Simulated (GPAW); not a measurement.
## TaS2 monolayer, Nb on a Ta site: the scripts behind a bonding study

Short scripts, each with its output. The sheet lies in the middle of a cell with vacuum above and below.

## 1. Relax the structure

```text
cell
1.0
    10.020000000    0.000000000    0.000000000
     0.000000000   11.570099395    0.000000000
     0.000000000    0.000000000   12.330000000
Ta S Nb
11 24 1
Direct
0.003242206 0.998942522 0.499143274
0.166168921 0.252527390 0.496658328
0.000084259 0.501007451 0.498214730
0.164798863 0.749536930 0.500860268
0.331103173 0.000405209 0.502692299
0.498728552 0.250330015 0.503406740
0.499405004 0.750844449 0.499877418
0.666986102 0.001514540 0.500511979
0.832932619 0.250322489 0.500665128
0.669059716 0.500320060 0.499391265
0.834726611 0.749227096 0.501986225
0.164525013 0.084829271 0.623192962
0.170149325 0.082017516 0.373591304
0.999356453 0.332669459 0.628765238
0.997804608 0.333035275 0.371649865
0.168951544 0.584891817 0.627741272
0.168464782 0.582151446 0.372874468
0.998619440 0.832647508 0.625811561
0.998312963 0.832173022 0.373053261
0.501481126 0.083001728 0.625486409
0.498508666 0.086258900 0.373156217
0.333573172 0.334400227 0.627413091
0.332630240 0.331358384 0.372507149
0.501858487 0.583826998 0.628361948
0.498494216 0.585499033 0.373905807
0.335592075 0.835960479 0.630471331
0.330545915 0.830837047 0.372255530
0.829297004 0.082804031 0.628269221
0.833792604 0.084650541 0.372713174
0.667062474 0.333539051 0.625838342
0.667420287 0.333543913 0.374905894
0.832058422 0.584065383 0.627051647
0.832646999 0.583408695 0.372068125
0.667472039 0.834359389 0.625150184
0.667004755 0.834613454 0.371526844
0.332916379 0.501014033 0.501360881
```

```python
from ase.constraints import FixSymmetry
from ase.filters import FrechetCellFilter
from ase.io import read, write
from ase.optimize import BFGS
from ase.parallel import parprint
from gpaw import GPAW, PW, FermiDirac

atoms = read("start.vasp")
atoms.calc = GPAW(mode=PW(400), xc="PBE", kpts={"size": (1, 1, 1), "gamma": True},
                 occupations=FermiDirac(0.05), maxiter=160, symmetry={"tolerance": 1e-5}, txt="relax.txt")
BFGS(atoms, maxstep=0.15).run(fmax=0.05, steps=35)
parprint("cell  %.4f %.4f %.4f  %.2f %.2f %.2f" % tuple(atoms.cell.cellpar()))
parprint("volume %.3f A^3, largest force %.3f eV/A, largest stress %.2f GPa" % (atoms.get_volume(), abs(atoms.get_forces()).max(), 160.218 * abs(atoms.get_stress()[[0, 1, 5]]).max()))
atoms.set_constraint()
write("relaxed.vasp", atoms, direct=True)
```

```console
$ OMP_NUM_THREADS=1 mpirun -n 4 gpaw python run.py > gpaw.log
```

```text
      Step        Energy          fmax
BFGS:    0     -254.709317        0.905217
BFGS:    1     -254.809016        0.664989
BFGS:    2     -254.931052        0.287299
BFGS:    3     -254.938543        0.223158
BFGS:    4     -254.951933        0.091485
BFGS:    5     -254.953139        0.077637
BFGS:    6     -254.955575        0.052459
BFGS:    7     -254.956446        0.059602
BFGS:    8     -254.957710        0.063109
BFGS:    9     -254.958932        0.073791
BFGS:   10     -254.960214        0.074044
BFGS:   11     -254.961479        0.073779
BFGS:   12     -254.962522        0.066458
BFGS:   13     -254.963341        0.044363
cell  10.0200 11.5701 12.3300  90.00 90.00 90.00
volume 1429.446 A^3, largest force 0.041 eV/A, largest stress 1.71 GPa
```

Time: 5.6 min on 4 cores of Arm Neoverse V2 (shared host), peak memory 1.3 GiB.

## 2. Build the all-electron density and subtract free atoms

```text
cell
1.0
    10.020000000    0.000000000    0.000000000
     0.000000000   11.570099395    0.000000000
     0.000000000    0.000000000   12.330000000
Ta S Nb
11 24 1
Direct
0.001927360 0.001661101 0.499967889
0.166148483 0.255492848 0.500389959
0.002225930 0.502442328 0.500055928
0.165980378 0.753773372 0.500129308
0.332265065 0.998330767 0.499937197
0.501540011 0.253070053 0.499902124
0.501610221 0.750352588 0.500226041
0.665396040 0.004561282 0.500427497
0.831957157 0.249717384 0.499649480
0.664801872 0.505431589 0.500482570
0.832628978 0.748114799 0.499853722
0.167080096 0.083981538 0.625970113
0.167247831 0.084592693 0.373982218
0.998561961 0.332486861 0.626685660
0.999344984 0.332795294 0.373176055
0.165772236 0.583289582 0.626144546
0.165980780 0.583455016 0.373944225
0.999257113 0.832888044 0.626211325
0.999501456 0.833112456 0.373455518
0.498721728 0.083349867 0.626506197
0.498924777 0.083558996 0.373644211
0.333812143 0.332321977 0.627449911
0.333325027 0.332373487 0.372810505
0.500088413 0.582299636 0.627469535
0.500382047 0.582502353 0.373191689
0.333804524 0.832142432 0.627255552
0.333657724 0.831981921 0.372752605
0.833562387 0.082334834 0.627223087
0.833310696 0.081861365 0.372789151
0.667565822 0.333191840 0.626098563
0.667183872 0.333819882 0.373838648
0.833207927 0.582172188 0.627813195
0.833105632 0.581840395 0.372520601
0.666902133 0.833329579 0.625462262
0.666854744 0.833698248 0.374744919
0.332151281 0.500031830 0.500093940
```

```python
import numpy as np
from ase.io import read
from ase.units import Bohr
from gpaw import GPAW, PW, FermiDirac
from gpaw.calculator import GPAW as OldGPAW
from gpaw.mpi import serial_comm, world
from scipy.special import erfc
from scipy.spatial import cKDTree

atoms = read("cell.vasp")
atoms.calc = GPAW(mode=PW(500), xc="PBE", kpts={"size": (2, 1, 1), "gamma": True},
                 occupations=FermiDirac(0.05), maxiter=160, symmetry={"tolerance": 1e-5}, txt="scf.txt")
atoms.get_potential_energy()
rho = atoms.calc.get_all_electron_density(gridrefinement=2)
moments = atoms.get_magnetic_moments() if atoms.calc.get_number_of_spins() == 2 else np.zeros(len(atoms))
total = atoms.get_magnetic_moment() if moments.any() else 0.0
if world.rank == 0:
    free = OldGPAW(mode=PW(500), xc="PBE", txt=None, communicator=serial_comm)
    neutral = atoms.copy()
    neutral.set_initial_magnetic_moments(None)
    free.initialize(neutral)
    free.set_positions(neutral)
    drho = rho - free.get_all_electron_density(gridrefinement=2)
    # GPAW starts from confined atoms: exchange their smooth part for that of the datasets' free atoms
    h = np.stack(np.meshgrid(*[np.fft.fftfreq(n, 1 / n) for n in drho.shape], indexing="ij"), -1)
    gabs = np.linalg.norm(h @ atoms.cell.reciprocal(), axis=-1)
    tails = np.fft.fftn(free.get_pseudo_density(gridrefinement=2))
    g, form, v0 = np.linspace(0, gabs.max(), 1500), {}, 0
    for e in set(atoms.symbols):
        idx = atoms.symbols.search(e)
        d = free.setups[idx[0]].data
        r, w = d.rgd.r_g * Bohr, d.rgd.r_g**2 * d.rgd.dr_g
        j0 = np.sinc(2 * g[:, None] * r)
        smooth = sum(f * p**2 for f, p in zip(d.f_j, d.phit_jg)) + np.sqrt(4 * np.pi) * d.nct_g
        full = sum(f * p**2 for f, p in zip(d.f_j, d.phi_jg)) + np.sqrt(4 * np.pi) * d.nc_g
        phase = sum(np.exp(-2j * np.pi * h @ s) for s in atoms.get_scaled_positions()[idx])
        tails -= np.interp(gabs, g, j0 @ (smooth * w)) * phase * drho.size / atoms.get_volume()
        form[e] = j0 @ (full * w)
        v0 += 2 * np.pi / 3 * 14.3996 * (full * w * r**2).sum() * len(idx)  # V A^3
    tails *= 0.5 * erfc((gabs - 1.8) / 0.25)  # the tails differ at long wavelengths alone
    drho += np.fft.ifftn(tails).real  # crystal minus superposed spherical free atoms
    np.save("drho.npy", drho)
    dv = atoms.get_volume() / drho.size
    print("grid", drho.shape, " electrons %.3f" % (rho.sum() * dv), " moved by bonding %.3f e" % (abs(drho).sum() * dv / 2))
    pts = np.indices(drho.shape).reshape(3, -1).T / drho.shape @ atoms.cell
    shifts = (np.indices((3, 3, 3)).reshape(3, -1).T - 1) @ atoms.cell
    images = (atoms.positions[None] + shifts[:, None]).reshape(-1, 3)
    dist, idx = cKDTree(images).query(pts, k=4)
    out = drho.ravel()[dist[:, 0] > 0.5]
    print("deformation density beyond 0.5 A of the nuclei: max %.3f, min %.3f e/A^3" % (out.max(), out.min()))
    tie = dist < dist[:, :1] + 1e-4
    q = -np.bincount((idx % len(atoms))[tie], (drho.ravel()[:, None] / tie.sum(1, keepdims=True) * tie)[tie], len(atoms)) * dv
    print("atom        x       y       z   Voronoi charge  moment")
    for a, s, c, m in zip(atoms, atoms.get_scaled_positions(), q, moments):
        print("%-2s%-3d %7.4f %7.4f %7.4f %10.3f %10.2f" % (a.symbol, a.index + 1, *s, c, m))
    np.savez("free.npz", g=g, **form)
    print("mean inner potential of superposed free atoms %.3f V" % (v0 / atoms.get_volume()))
    print("total magnetic moment %.3f muB" % total)
```

```console
$ OMP_NUM_THREADS=1 mpirun -n 4 gpaw python run.py > gpaw.log
```

```text
grid (108, 120, 128)  electrons 1228.000  moved by bonding 8.319 e
deformation density beyond 0.5 A of the nuclei: max 0.151, min -0.180 e/A^3
atom        x       y       z   Voronoi charge  moment
Ta1    0.0019  0.0017  0.5000      0.312       0.00
Ta2    0.1661  0.2555  0.5004      0.312       0.00
Ta3    0.0022  0.5024  0.5001      0.308       0.00
Ta4    0.1660  0.7538  0.5001      0.305       0.00
Ta5    0.3323  0.9983  0.4999      0.314       0.00
Ta6    0.5015  0.2531  0.4999      0.310       0.00
Ta7    0.5016  0.7504  0.5002      0.305       0.00
Ta8    0.6654  0.0046  0.5004      0.314       0.00
Ta9    0.8320  0.2497  0.4996      0.311       0.00
Ta10   0.6648  0.5054  0.5005      0.307       0.00
Ta11   0.8326  0.7481  0.4999      0.311       0.00
S 12   0.1671  0.0840  0.6260     -0.156       0.00
S 13   0.1672  0.0846  0.3740     -0.155       0.00
S 14   0.9986  0.3325  0.6267     -0.153       0.00
S 15   0.9993  0.3328  0.3732     -0.155       0.00
S 16   0.1658  0.5833  0.6261     -0.178       0.00
S 17   0.1660  0.5835  0.3739     -0.178       0.00
S 18   0.9993  0.8329  0.6262     -0.153       0.00
S 19   0.9995  0.8331  0.3735     -0.153       0.00
S 20   0.4987  0.0833  0.6265     -0.154       0.00
S 21   0.4989  0.0836  0.3736     -0.155       0.00
S 22   0.3338  0.3323  0.6274     -0.176       0.00
S 23   0.3333  0.3324  0.3728     -0.176       0.00
S 24   0.5001  0.5823  0.6275     -0.178       0.00
S 25   0.5004  0.5825  0.3732     -0.177       0.00
S 26   0.3338  0.8321  0.6273     -0.151       0.00
S 27   0.3337  0.8320  0.3728     -0.152       0.00
S 28   0.8336  0.0823  0.6272     -0.154       0.00
S 29   0.8333  0.0819  0.3728     -0.154       0.00
S 30   0.6676  0.3332  0.6261     -0.155       0.00
S 31   0.6672  0.3338  0.3738     -0.154       0.00
S 32   0.8332  0.5822  0.6278     -0.151       0.00
S 33   0.8331  0.5818  0.3725     -0.152       0.00
S 34   0.6669  0.8333  0.6255     -0.156       0.00
S 35   0.6669  0.8337  0.3747     -0.155       0.00
Nb36   0.3322  0.5000  0.5001      0.424       0.00
mean inner potential of superposed free atoms 9.170 V
total magnetic moment 0.000 muB
```

Time: 4.1 min.

[Outputs are excerpts: Python notices, other lines and further rows are left out; steps that failed or that the build refused (PBEsol, TPSS) are not shown.]

[Logs are printed without paths, hosts, clocks, repeated set-up lines and the standing remarks that a program may print on its own settings, such as how far it seeks lower states.]
